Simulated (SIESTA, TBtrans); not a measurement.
# Green-function transport: 5 layers of MgO(001) between Fe (100) leads (relaxed at zero bias, lead layers held), part 2 of 4

Which level of theory is enough for the transmission of 5 layers of MgO(001) between Fe (100) leads (relaxed at zero bias, lead layers held)? The current runs along the third cell vector; the first and last atoms are layers of the leads.

SIESTA 5.4.2 and TBtrans 5.4.2; PBE, numerical atomic orbitals (DZP), PseudoDojo norm-conserving files converted to PSML; other levels are named step by step (the session's first sound run).

So far. Step 2 (Relaxation with the leads held): The path lists 11 of the run's 12 geometries; the energy of the last one is missing from the table. From the first geometry to the last the energy changes by -0.146 eV.

### 3. The electrode

This step: PBE, numerical atomic orbitals (DZP), PseudoDojo norm-conserving files converted to PSML; periodic bulk run (SIESTA 5.4.2).

System of this step: principal layer of the lead. The cell holds 6 atoms: 6 Fe. Cell: a = 2.866 Å, b = 2.866 Å, c = 8.598 Å, α = 90.0°, β = 90.0°, γ = 90.0°. The structure's axis is c.

First the electrode alone: a periodic run of one principal layer, saved for the self-energies. Its Fermi level is the reference for all that follows.

ELEC.fdf reads:

```
SystemLabel ELEC
NumberOfAtoms 6
NumberOfSpecies 3
%block ChemicalSpeciesLabel
  1 26 Fe
  2 8 O
  3 12 Mg
%endblock ChemicalSpeciesLabel
LatticeConstant 1.0 Ang
%block LatticeVectors
  2.866000 0.000000 0.000000
  0.000000 2.866000 0.000000
  0.000000 0.000000 8.598000
%endblock LatticeVectors
AtomicCoordinatesFormat Ang
%block AtomicCoordinatesAndAtomicSpecies
  0.000000 0.000000 0.716500 1
  1.433000 1.433000 2.149500 1
  0.000000 0.000000 3.582500 1
  1.433000 1.433000 5.015500 1
  0.000000 0.000000 6.448500 1
  1.433000 1.433000 7.881500 1
%endblock AtomicCoordinatesAndAtomicSpecies
%block DM.InitSpin
  1 2.60
  2 2.60
  3 2.60
  4 2.60
  5 2.60
  6 2.60
%endblock DM.InitSpin
XC.Functional GGA
XC.Authors PBE
PAO.BasisSize DZP
PAO.EnergyShift 0.01 Ry
PAO.SplitNorm 0.15
Mesh.Cutoff 300 Ry
ElectronicTemperature 300 K
Spin polarized
MaxSCFIterations 200
SCF.MustConverge true
SCF.DM.Tolerance 0.0001
SCF.H.Tolerance 0.001 eV
SCF.Mixer.Method Pulay
SCF.Mixer.Weight 0.05
SCF.Mixer.History 10
WriteMullikenPop 1
%block kgrid.MonkhorstPack
  10 0 0 0.0
  0 10 0 0.0
  0 0 12 0.0
%endblock kgrid.MonkhorstPack
Diag.ParallelOverK true
TS.HS.Save true
TS.DE.Save true
```

The run is started by

```bash
OMP_NUM_THREADS=1 mpirun -n 4 siesta ELEC.fdf > periodic.lead.out
```

The log of the run:

```text
[set-up: chosen lines alone; mixer, timer, moment and ruler lines and repeats of a warning are left out throughout]
                           *  WELCOME TO SIESTA  *
reinit: Reading from file ELEC.fdf
reinit: System Label: ELEC
Semicore shell(s) with  8 electrons included in the valence for Fe
Semicore shell(s) with  8 electrons included in the valence for Mg
%block PAO.Basis                 # Define Basis set
# WARNING: This information might be incomplete!
Fe                    5                    # Species label, number of l-shells
 n=3   0   1                         # n, l, Nzeta
   2.379
   1.000
 n=4   0   2                         # n, l, Nzeta
   6.575      4.796
   1.000      1.000
 n=3   1   1                         # n, l, Nzeta
   2.635
   1.000
 n=4   1   1                         # n, l, Nzeta
   6.575
   1.000
 n=3   2   2                         # n, l, Nzeta
   4.098      2.575
   1.000      1.000
O                     2                    # Species label, number of l-shells
 n=2   0   2                         # n, l, Nzeta
   3.532      2.299
   1.000      1.000
 n=2   1   2 P   1                   # n, l, Nzeta, Polarization, NzetaPol
   4.300      2.782
   1.000      1.000
Mg                    4                    # Species label, number of l-shells
 n=2   0   1                         # n, l, Nzeta
   2.332
   1.000
 n=3   0   2                         # n, l, Nzeta
   7.124      5.248
   1.000      1.000
 n=2   1   1                         # n, l, Nzeta
   2.593
   1.000
 n=3   1   1                         # n, l, Nzeta
   7.124
   1.000
%endblock PAO.Basis
siesta: System type = bulk
initatomlists: Number of atoms, orbitals, and projectors:      6   114   108
redata: Spin configuration                          = collinear
redata: Mesh Cutoff                                 =   300.0000 Ry
redata: Max. number of SCF Iter                     =      200
Total number of electrons:    96.000000
siesta: k-grid: Number of k-points = 660
Attempting to read DM from file... Failed...
InitMesh: MESH = 30 x 30 x 90 = 81000
InitMesh: Mesh cutoff (required, used) =   300.000   302.825 Ry
[...]
iscf     Eharris(eV)        E_KS(eV)     FreeEng(eV)     dDmax    Ef(eV) dHmax(eV)
   scf:    1   -20384.439276   -20439.300187   -20439.312542  0.503140 -2.229971 11.610134
   scf:    2   -20448.750125   -20444.147119   -20444.159632  0.052121 -2.601901  9.963313
   scf:    3   -20460.301363   -20457.671010   -20457.684795  0.238227 -4.824219  0.801368
   scf:    4   -20457.509222   -20457.707218   -20457.721883  0.027337 -4.545935  0.883106
   scf:    5   -20457.963478   -20457.827709   -20457.842442  0.042380 -4.647630  0.318822
   scf:    6   -20457.861639   -20457.850299   -20457.864576  0.012414 -4.702150  0.055237
   scf:    7   -20457.850331   -20457.850341   -20457.864678  0.005754 -4.699679  0.095560
   scf:    8   -20457.852813   -20457.852244   -20457.866356  0.002879 -4.721017  0.009526
   scf:    9   -20457.852240   -20457.852243   -20457.866347  0.000133 -4.721020  0.012301
   scf:   10   -20457.852248   -20457.852246   -20457.866355  0.000069 -4.720257  0.008925
   scf:   11   -20457.852228   -20457.852238   -20457.866336  0.000127 -4.721293  0.014539
   scf:   12   -20457.852218   -20457.852240   -20457.866365  0.000355 -4.717831  0.001403
mix: Pulay -- inversion failed, > SVD [rank/size] 7 / 9
   scf:   13   -20457.852245   -20457.852243   -20457.866366  0.000043 -4.718296  0.000627
SCF Convergence by DM+H criterion
max |DM_out - DM_in|         :     0.0000426750
max |H_out - H_in|      (eV) :     0.0006269753
SCF cycle converged after 13 iterations
[...]
siesta: E_KS(eV) =           -20457.8522
[...]
Max    0.000000    constrained
[...]
siesta: Final energy (eV):
siesta:  Band Struct. =   -3488.496891
siesta:       Kinetic =    9406.327600
siesta:       Hartree =    5103.891426
siesta:         Edftu =       0.000000
siesta:       Eso     =       0.000000
siesta:    Ext. field =       0.000000
siesta:         Exch. =   -2746.006123
siesta:         Corr. =    -157.134957
siesta:     Bulk bias =       0.000000
siesta:   Exch.-corr. =   -2903.141080
siesta:  Ion-electron =  -20188.304039
siesta:       Ion-ion =  -11876.626150
siesta:       Ekinion =       0.000000
siesta: D3 dispersion =       0.000000
siesta:         Total =  -20457.852243
siesta:         Fermi =      -4.718296
[...]
WARNING: BASIS_ENTHALPY and BASIS_HARRIS_ENTHALPY files are deprecated. They will be removed in future releases.
[...]
Mulliken Atomic Populations:
Atom #   charge [q] valence [e]      Sz [e]  Species
     1     0.000000   16.000000    2.310382  Fe
     2     0.000000   16.000000    2.310382  Fe
     3     0.000000   16.000000    2.310382  Fe
     4    -0.000000   16.000000    2.310382  Fe
     5    -0.000000   16.000000    2.310382  Fe
     6    -0.000000   16.000000    2.310382  Fe
-------------------------------------------
 Total     0.000000               13.862290
[...]
Job completed
Job completed
```

It took 52 s on 4 MPI ranks of Arm Neoverse V2, shared host; peak memory 0.77 GiB.

This step gave:

```
free energy                                    : -20457.8664 eV
Fermi energy                                   : -4.718 eV
orbitals                                       : 114
largest coupling past the next principal layer : 0 eV
```

Mulliken moment by atom:

```
atom  Mulliken moment (μB)
 Fe1                  2.31
 Fe2                  2.31
 Fe3                  2.31
 Fe4                  2.31
 Fe5                  2.31
 Fe6                  2.31
```

SIESTA lists orbital radii in bohr. The longest on the lead's atoms, 6.58 bohr, is 3.48 Å, so two such orbitals overlap up to 6.96 Å; the nearest atoms of layers two apart are 10.23 Å apart. The projectors of the pseudopotentials let the Hamiltonian reach a little farther than the overlap.

A principal layer may touch only the next one. The stored Hamiltonian has no element past the next layer.

### 4. The junction at zero bias, case PBE, DZP, periodic

This step: PBE, numerical atomic orbitals (DZP), PseudoDojo norm-conserving files converted to PSML; periodic run of the junction (SIESTA 5.4.2).

System of this step: 5 layers of MgO(001) between Fe (100) leads as built, then relaxed. The cell holds 27 atoms: 17 Fe, 5 O and 5 Mg. Cell: a = 2.866 Å, b = 2.866 Å, c = 35.908 Å, α = 90.0°, β = 90.0°, γ = 90.0°. Regions: left electrode layer, 6 atoms (6 Fe); scattering region, 15 atoms (5 Fe, 5 O and 5 Mg); right electrode layer, 6 atoms (6 Fe). The structure's axis is c.

The junction runs as a periodic cell, and its Hamiltonian is saved for the transmission.

DEV.fdf reads:

```
SystemLabel DEV
NumberOfAtoms 27
NumberOfSpecies 3
%block ChemicalSpeciesLabel
  1 26 Fe
  2 8 O
  3 12 Mg
%endblock ChemicalSpeciesLabel
LatticeConstant 1.0 Ang
%block LatticeVectors
  2.866000 0.000000 0.000000
  0.000000 2.866000 0.000000
  0.000000 0.000000 35.908000
%endblock LatticeVectors
AtomicCoordinatesFormat Ang
%block AtomicCoordinatesAndAtomicSpecies
  0.000000 0.000000 0.716500 1
  1.433000 1.433000 2.149500 1
  0.000000 0.000000 3.582500 1
  1.433000 1.433000 5.015500 1
  0.000000 0.000000 6.448500 1
  1.433000 1.433000 7.881500 1
  -0.000000 0.000000 9.307019 1
  1.433000 1.433000 10.649820 1
  1.433000 1.433000 12.896221 2
  0.000000 0.000000 12.871091 3
  0.000000 -0.000000 15.060245 2
  1.433000 1.433000 15.069368 3
  1.433000 1.433000 17.240341 2
  -0.000000 -0.000000 17.256983 3
  0.000000 0.000000 19.418085 2
  1.433000 1.433000 19.418350 3
  1.433000 1.433000 21.590397 2
  -0.000000 0.000000 21.655456 3
  1.433000 1.433000 23.839411 1
  0.000000 0.000000 25.176895 1
  1.433000 1.433000 26.612822 1
  0.000000 0.000000 28.026500 1
  1.433000 1.433000 29.459500 1
  0.000000 0.000000 30.892500 1
  1.433000 1.433000 32.325500 1
  0.000000 0.000000 33.758500 1
  1.433000 1.433000 35.191500 1
%endblock AtomicCoordinatesAndAtomicSpecies
%block DM.InitSpin
  1 2.60
  2 2.60
  3 2.60
  4 2.60
  5 2.60
  6 2.60
  7 2.60
  8 2.60
  19 2.60
  20 2.60
  21 2.60
  22 2.60
  23 2.60
  24 2.60
  25 2.60
  26 2.60
  27 2.60
%endblock DM.InitSpin
XC.Functional GGA
XC.Authors PBE
PAO.BasisSize DZP
PAO.EnergyShift 0.01 Ry
PAO.SplitNorm 0.15
Mesh.Cutoff 300 Ry
ElectronicTemperature 300 K
Spin polarized
MaxSCFIterations 200
SCF.MustConverge true
SCF.DM.Tolerance 0.0001
SCF.H.Tolerance 0.001 eV
SCF.Mixer.Method Pulay
SCF.Mixer.Weight 0.05
SCF.Mixer.History 10
WriteMullikenPop 1
%block kgrid.MonkhorstPack
  10 0 0 0.0
  0 10 0 0.0
  0 0 2 0.0
%endblock kgrid.MonkhorstPack
%block TS.Elecs
  Left
  Right
%endblock TS.Elecs
%block TS.Elec.Left
  HS ELEC.TSHS
  DM-init bulk
  chemical-potential Left
  semi-inf-direction -A3
  electrode-position 1
  bulk true
  Eta 0.0001 eV
  Out-of-core false
  tbt.Out-of-core false
%endblock TS.Elec.Left
%block TS.Elec.Right
  HS ELEC.TSHS
  DM-init bulk
  chemical-potential Right
  semi-inf-direction +A3
  electrode-position end -1
  bulk true
  Eta 0.0001 eV
  Out-of-core false
  tbt.Out-of-core false
%endblock TS.Elec.Right
%block TS.ChemPots
  Left
  Right
%endblock TS.ChemPots
%block TS.ChemPot.Left
  mu V/2
  contour.eq
    begin
      C-Left
      T-Left
    end
%endblock TS.ChemPot.Left
%block TS.Contour.C-Left
  part circle
  from -110.0 eV + V/2 to -10 kT + V/2
  points 40
  method g-legendre
%endblock TS.Contour.C-Left
%block TS.Contour.T-Left
  part tail
  from prev to inf
  points 10
  method g-fermi
%endblock TS.Contour.T-Left
%block TS.ChemPot.Right
  mu -V/2
  contour.eq
    begin
      C-Right
      T-Right
    end
%endblock TS.ChemPot.Right
%block TS.Contour.C-Right
  part circle
  from -110.0 eV - V/2 to -10 kT - V/2
  points 40
  method g-legendre
%endblock TS.Contour.C-Right
%block TS.Contour.T-Right
  part tail
  from prev to inf
  points 10
  method g-fermi
%endblock TS.Contour.T-Right
TS.Elecs.Neglect.Principal true
TS.Contours.Eq.Pole 2.5 eV
%block TS.Contours.nEq
  neq
%endblock TS.Contours.nEq
%block TS.Contour.nEq.neq
  part line
  from -|V|/2 - 5 kT to |V|/2 + 5 kT
  delta 0.02 eV
  method mid-rule
%endblock TS.Contour.nEq.neq
Diag.ParallelOverK true
SaveElectrostaticPotential true
DM.UseSaveDM true
SolutionMethod diagon
TS.HS.Save true
```

The run is started by

```bash
OMP_NUM_THREADS=1 mpirun -n 4 siesta DEV.fdf > periodic.scf0.out
```

The log of the run:

```text
[set-up: chosen lines alone; mixer, timer, moment and ruler lines and repeats of a warning are left out throughout]
                           *  WELCOME TO SIESTA  *
reinit: Reading from file DEV.fdf
reinit: System Label: DEV
Semicore shell(s) with  8 electrons included in the valence for Fe
Semicore shell(s) with  8 electrons included in the valence for Mg
# WARNING: This information might be incomplete!
siesta: System type = bulk
initatomlists: Number of atoms, orbitals, and projectors:     27   433   411
redata: Spin configuration                          = collinear
redata: Mesh Cutoff                                 =   300.0000 Ry
redata: Max. number of SCF Iter                     =      200
Total number of electrons:   352.000000
siesta: k-grid: Number of k-points = 116
Attempting to read DM from file... Failed...
InitMesh: MESH = 30 x 30 x 384 = 345600
InitMesh: Mesh cutoff (required, used) =   300.000   302.825 Ry
[...]
iscf     Eharris(eV)        E_KS(eV)     FreeEng(eV)     dDmax    Ef(eV) dHmax(eV)
   scf:    1   -68019.188270   -68232.486407   -68232.529190  0.609825 -2.193552 31.851063
   scf:    2   -65712.123751   -67436.993805   -67437.040957  0.539539 -2.509292291.461498
   scf:    3   -68435.843687   -68031.960006   -68032.005892  0.165959 -2.712803149.964858
   scf:    4   -68036.030626   -68034.094782   -68034.141270  0.011446 -2.725882151.420177
   scf:    5   -67767.655557   -68025.207332   -68025.243423  0.361623 -3.006897145.248214
   scf:    6   -68016.130862   -68227.450415   -68227.484562  0.404512 -3.659258 62.153708
   scf:    7   -68283.926849   -68259.877500   -68259.908746  0.056488 -3.960000 43.891547
   scf:    8   -68309.694066   -68295.622537   -68295.660809  0.125844 -4.536712 20.969375
   scf:    9   -68179.323197   -68265.431080   -68265.485061  0.209025 -4.715281 52.377741
   scf:   10   -68293.333773   -68280.772389   -68280.826079  0.064253 -4.702816 41.185542
   scf:   11   -68307.816163   -68298.419262   -68298.470795  0.105517 -4.580105 13.638115
   scf:   12   -68285.970566   -68298.113235   -68298.148910  0.090321 -4.400263 16.124560
   scf:   13   -68302.543092   -68302.240758   -68302.281825  0.036564 -4.379109  1.399332
   scf:   14   -68302.223404   -68302.251795   -68302.292315  0.010482 -4.387139  2.785967
   scf:   15   -68302.300909   -68302.295468   -68302.336638  0.006900 -4.380869  1.338844
   scf:   16   -68302.345292   -68302.333283   -68302.373710  0.009557 -4.360920  1.599747
   scf:   17   -68302.372049   -68302.358065   -68302.398614  0.009996 -4.343732  1.877006
   scf:   18   -68302.409063   -68302.387955   -68302.428769  0.002273 -4.347070  1.094569
   scf:   19   -68302.436155   -68302.413200   -68302.454112  0.004822 -4.345263  0.848172
   scf:   20   -68302.450869   -68302.434822   -68302.475617  0.004966 -4.345269  0.408064
   scf:   21   -68302.435909   -68302.435724   -68302.476482  0.000429 -4.345237  0.418149
   scf:   22   -68302.438981   -68302.437442   -68302.478015  0.000953 -4.345889  0.395473
   scf:   23   -68302.446730   -68302.442313   -68302.482647  0.002482 -4.346867  0.309679
   scf:   24   -68302.447173   -68302.444773   -68302.484837  0.001359 -4.347906  0.184408
   scf:   25   -68302.447738   -68302.446258   -68302.486067  0.001146 -4.348400  0.101603
   scf:   26   -68302.448111   -68302.447172   -68302.486745  0.000910 -4.348398  0.118148
   scf:   27   -68302.449644   -68302.448361   -68302.487584  0.001312 -4.347772  0.119766
   scf:   28   -68302.449605   -68302.449001   -68302.487991  0.001385 -4.347378  0.037917
   scf:   29   -68302.449081   -68302.449093   -68302.488014  0.000444 -4.346301  0.095674
   scf:   30   -68302.449396   -68302.449278   -68302.488129  0.000514 -4.345550  0.033415
   scf:   31   -68302.449187   -68302.449251   -68302.488127  0.000382 -4.344887  0.059206
   scf:   32   -68302.449362   -68302.449346   -68302.488157  0.000513 -4.344307  0.045984
   scf:   33   -68302.449350   -68302.449362   -68302.488188  0.000270 -4.344206  0.017561
   scf:   34   -68302.449417   -68302.449390   -68302.488196  0.000086 -4.344317  0.014872
   scf:   35   -68302.449539   -68302.449465   -68302.488227  0.000186 -4.343881  0.010667
   scf:   36   -68302.449755   -68302.449607   -68302.488255  0.000383 -4.343612  0.019041
   scf:   37   -68302.449668   -68302.449638   -68302.488276  0.000185 -4.343623  0.012078
   scf:   38   -68302.449655   -68302.449647   -68302.488286  0.000103 -4.343607  0.004325
   scf:   39   -68302.449625   -68302.449636   -68302.488291  0.000113 -4.343739  0.007023
   scf:   40   -68302.449662   -68302.449649   -68302.488296  0.000078 -4.343689  0.004615
   scf:   41   -68302.449657   -68302.449653   -68302.488298  0.000058 -4.343688  0.003186
   scf:   42   -68302.449654   -68302.449653   -68302.488298  0.000017 -4.343718  0.003952
   scf:   43   -68302.449664   -68302.449659   -68302.488300  0.000027 -4.343700  0.002476
   scf:   44   -68302.449690   -68302.449674   -68302.488304  0.000095 -4.343649  0.002437
   scf:   45   -68302.449707   -68302.449691   -68302.488307  0.000105 -4.343625  0.002332
   scf:   46   -68302.449739   -68302.449714   -68302.488311  0.000144 -4.343533  0.001607
   scf:   47   -68302.449734   -68302.449724   -68302.488312  0.000042 -4.343461  0.001609
   scf:   48   -68302.449754   -68302.449739   -68302.488313  0.000067 -4.343401  0.001358
   scf:   49   -68302.449743   -68302.449741   -68302.488314  0.000008 -4.343399  0.000918
SCF Convergence by DM+H criterion
max |DM_out - DM_in|         :     0.0000079616
max |H_out - H_in|      (eV) :     0.0009176231
SCF cycle converged after 49 iterations
[...]
siesta: E_KS(eV) =           -68302.4497
[...]
Max    0.320115    constrained
[...]
siesta: Final energy (eV):
siesta:  Band Struct. =  -12570.329321
siesta:       Kinetic =   32831.742804
siesta:       Hartree =   51820.958877
siesta:         Edftu =       0.000000
siesta:       Eso     =       0.000000
siesta:    Ext. field =       0.000000
siesta:         Exch. =   -9354.704102
siesta:         Corr. =    -540.378248
siesta:     Bulk bias =       0.000000
siesta:   Exch.-corr. =   -9895.082351
siesta:  Ion-electron = -138720.880469
siesta:       Ion-ion =   -4339.188603
siesta:       Ekinion =       0.000000
siesta: D3 dispersion =       0.000000
siesta:         Total =  -68302.449741
siesta:         Fermi =      -4.343399
siesta: Atomic forces (eV/Ang):
siesta:      1    0.000000    0.000000   -0.015109
siesta:      2   -0.000000   -0.000000    0.027585
siesta:      3    0.000000   -0.000000   -0.068093
siesta:      4    0.000000   -0.000000    0.042670
siesta:      5    0.000000   -0.000000   -0.146925
siesta:      6   -0.000000   -0.000000   -0.294443
siesta:      7   -0.000000    0.000000    0.171039
siesta:      8    0.000000    0.000000   -0.114340
siesta:      9   -0.000000   -0.000000    0.034091
siesta:     10    0.000000   -0.000000   -0.101299
siesta:     11   -0.000000   -0.000000   -0.028812
siesta:     12    0.000000   -0.000000    0.019085
siesta:     13    0.000000    0.000000    0.029347
siesta:     14   -0.000000    0.000000   -0.108152
siesta:     15   -0.000000    0.000000    0.054247
siesta:     16    0.000000   -0.000000    0.152896
siesta:     17    0.000000   -0.000000    0.040069
siesta:     18    0.000000    0.000000   -0.018120
siesta:     19    0.000000    0.000000    0.164231
siesta:     20    0.000000    0.000000   -0.076408
siesta:     21   -0.000000   -0.000000    0.078996
siesta:     22   -0.000000   -0.000000    0.320115
siesta:     23   -0.000000   -0.000000   -0.016857
siesta:     24   -0.000000   -0.000000    0.013162
siesta:     25    0.000000   -0.000000   -0.011585
siesta:     26    0.000000   -0.000000    0.028846
siesta:     27   -0.000000   -0.000000   -0.016487
siesta: ----------------------------------------
siesta:    Tot    0.000000   -0.000000    0.159747
[...]
WARNING: BASIS_ENTHALPY and BASIS_HARRIS_ENTHALPY files are deprecated. They will be removed in future releases.
[...]
Mulliken Atomic Populations:
Atom #   charge [q] valence [e]      Sz [e]  Species
     1     0.000715   15.999285    2.326787  Fe
     2    -0.001707   16.001707    2.314440  Fe
     3     0.000042   15.999958    2.344192  Fe
     4     0.000690   15.999310    2.357914  Fe
     5    -0.005377   16.005377    2.404041  Fe
     6     0.022515   15.977485    2.494339  Fe
     7    -0.102446   16.102446    2.426788  Fe
     8     0.149389   15.850611    3.025156  Fe
     9    -0.908913    6.908913    0.035136  O
    10     0.863989    9.136011   -0.063855  Mg
    11    -1.002048    7.002048    0.001953  O
    12     0.993498    9.006502    0.005473  Mg
    13    -1.006001    7.006001    0.000290  O
    14     0.998461    9.001539    0.000078  Mg
    15    -0.999880    6.999880    0.001999  O
    16     0.992613    9.007387    0.005636  Mg
    17    -0.906584    6.906584    0.036407  O
    18     0.847896    9.152104   -0.065028  Mg
    19     0.142781   15.857219    3.013640  Fe
    20    -0.094217   16.094217    2.429620  Fe
    21     0.022678   15.977322    2.488581  Fe
    22    -0.009203   16.009203    2.381871  Fe
    23     0.001928   15.998072    2.358950  Fe
    24     0.000080   15.999920    2.343909  Fe
    25    -0.000521   16.000521    2.316919  Fe
    26    -0.000004   16.000004    2.328727  Fe
    27    -0.000372   16.000372    2.302836  Fe
-------------------------------------------
 Total     0.000000               41.616799
[...]
Job completed
Job completed
```

Run time: 15 min. Hardware: 4 MPI ranks; peak memory 1.2 GiB.

This step gave:

```yaml
free_energy: -68302.4883 eV
fermi_energy: -4.343 eV
orbitals: 433
```

(Part 2 of 4 ends here.)

[Logs are printed without paths, hosts, clocks, repeated set-up lines and the standing remarks that a program may print on its own settings, such as how far it seeks lower states.]

[Hosts, paths, dates, database ids (printed as entryN), source tags and the programs' standing remarks are cut or masked in the printed files.]

[The hand estimate by Mott's formula is printed only where it lies within 25 % of the full integral.]
